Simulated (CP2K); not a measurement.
Consider 2-mercaptopyridine at its PBE geometry (Å).

```xyz
12

S     2.8293    0.1387   -0.6004
C     1.1038    0.0128   -0.2213
C     0.2908    1.1505   -0.3814
C    -1.0629    1.0373   -0.0813
C    -1.5634   -0.1902    0.3658
C    -0.6720   -1.2562    0.4900
N     0.6411   -1.1733    0.2068
H     3.0740   -1.1537   -0.2897
H     0.7143    2.0908   -0.7331
H    -1.7216    1.8979   -0.1973
H    -2.6166   -0.3197    0.6093
H    -1.0168   -2.2349    0.8327
```

Method: CP2K XAS_TDP, all-electron GAPW, PBEh(45%), aug-cc-pVDZ, TDA, GW2X-corrected core level, ZORA, spin–orbit coupling.

Predict the bright core excitations at the S L₂,₃ edge.

Leading lines: S1 168.31 eV. The leading line of an atom is its first one with 35 % of the strongest within 2.5 eV of its lowest line over the strength cut. Core ionisation energies at this level: S1 171.03/171.13/172.19 eV; the 2p½ level lies 1.11 eV above the 2p3/2 pair.

The first six lines of each atom computed with a strength over 0.0003:

| atom | energy (eV) | states | strength, one atom | above the computed threshold |
| --- | --- | --- | --- | --- |
| S1 (bonded to C and H) | 166.92 | 1 | 0.0016 |  |
|  | 167.18 | 1 | 0.0014 |  |
|  | 167.98 | 2 | 0.0013 |  |
|  | 168.16 | 1 | 0.0004 |  |
|  | 168.24 | 4 | 0.0004 |  |
|  | 168.31 | 1 | 0.0034 |  |

Lines are vertical, at one geometry, with no vibrational structure. GW2X ionisation energies and lines can be off by 1 to 2 eV either way, and a good line position may hide errors that cancel. Rydberg lines, and the discretised continuum above threshold, depend on the basis and the box.

Run time: 39 s on 2 threads of Arm Neoverse V1, shared host (CP2K, core-level spectrum, PBEh(45%), all-electron, C5H5NS, 12 atoms, basis aug-cc-pVDZ).

[Banner, clock and machine lines of the logs are left out without a mark of their own.]

[Logs are printed without paths, hosts, clocks, repeated set-up lines and the standing remarks that a program may print on its own settings, such as how far it seeks lower states.]

[Hosts, paths, dates, database ids (printed as entryN), source tags and the programs' standing remarks are cut or masked in the printed files.]
